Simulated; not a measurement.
## TiSe2 monolayer (1T): optical mode 5 A1g to Ag against strain, fitted and tested on a withheld row

System: TiSe2 monolayer (1T), 1 Ti and 2 Se in the cell. From the study “TiSe2 monolayer (1T) under uniaxial strain along the armchair direction, normal to a, with the width clamped”.

Method: DFT PBEsol, scalar-relativistic, plane waves, PAW; PAW set soft_1. Settings shared by all rows: cutoff 420 eV, 15×15×1 k-mesh. The width is clamped, so the contraction across the strain that a free sheet shows is left out. These are harmonic frequencies at zero temperature: anharmonic shifts, linewidths and thermal expansion are left out. The starting cell was built on a prototype and not taken from a measurement. The PAW files were made for PBE; the program adapts parts of them to the functional of the run, but their partial waves stay those of PBE, an approximation that was not tested in this session. Only the zone centre was solved, so an instability at another wavevector cannot show here.

Optical modes are counted from below at rest and tracked from member to member by their patterns, and modes that stay within 0.3 cm⁻¹ of each other stand once; the cell is clamped and the atoms are relaxed; all runs use 15×15×1 k points and Methfessel-Paxton smearing of 0.2 eV.

Computed values, one withheld:

```
strain (%)  optical mode 5 A1g to Ag (cm⁻¹)
        -3                           196.79
        -2                           196.31
        -1                           195.61
         0                           194.55
         1                           193.22
         2                                ?
         3                           190.65
         4                           189.74
         5                           189.04
```

What optical mode 5 A1g to Ag should the row at strain = 2 % hold? Fit a suitable law to the other rows.

**Law.** A mode that keeps its pattern shifts smoothly with strain, linearly at first; a cubic holds the slope and its change. In symbols, ω = c0 + c1 x + c2 x² + c3 x³, x in %, with optical mode 5 A1g to Ag in cm⁻¹.

**Fit.** Least squares on 8 rows gives c0 = 194.496, c1 = -1.2033, c2 = -0.085177 and c3 = 0.021576.

```
strain (%)  computed      fit  computed − fit
        -3    196.79  196.757           0.033
        -2    196.31  196.389          -0.079
        -1    195.61  195.593           0.017
         0    194.55  194.496           0.054
         1    193.22  193.229          -0.009
         3    190.65  190.702          -0.052
         4    189.74  189.701           0.039
         5    189.04  189.047          -0.007
```

At zero strain the mode shifts by -1.2 cm⁻¹, or -0.619 %, for each percent of strain.

**Prediction.** At strain = 2 % the law predicts 191.921 cm⁻¹. The computed value is 191.84 cm⁻¹, 0.081 below the prediction (under 0.1 % of it). The row lies between fitted rows, so this is an interpolation. The miss is 1.9 times the rms residual of the fit, 0.043.

Measured cost of this study's runs, whether or not they are used above (PBEsol, TiSe2, 3 atoms, k-mesh 15×15×1, cutoff 420 eV), all on 4 threads of Arm Neoverse N1, shared host:

| run | runs | wall time |
| --- | --- | --- |
| cell relaxation | 2 | 36 to 37 s each |
| DFPT phonons | 9 | 3.6 to 5.5 min each |
| relaxation of atoms | 8 | 56 to 87 s each |

[Logs are printed without paths, hosts, clocks, repeated set-up lines and the standing remarks that a program may print on its own settings, such as how far it seeks lower states.]

[Hosts, paths, dates, database ids (printed as entryN), source tags and the programs' standing remarks are cut or masked in the printed files.]
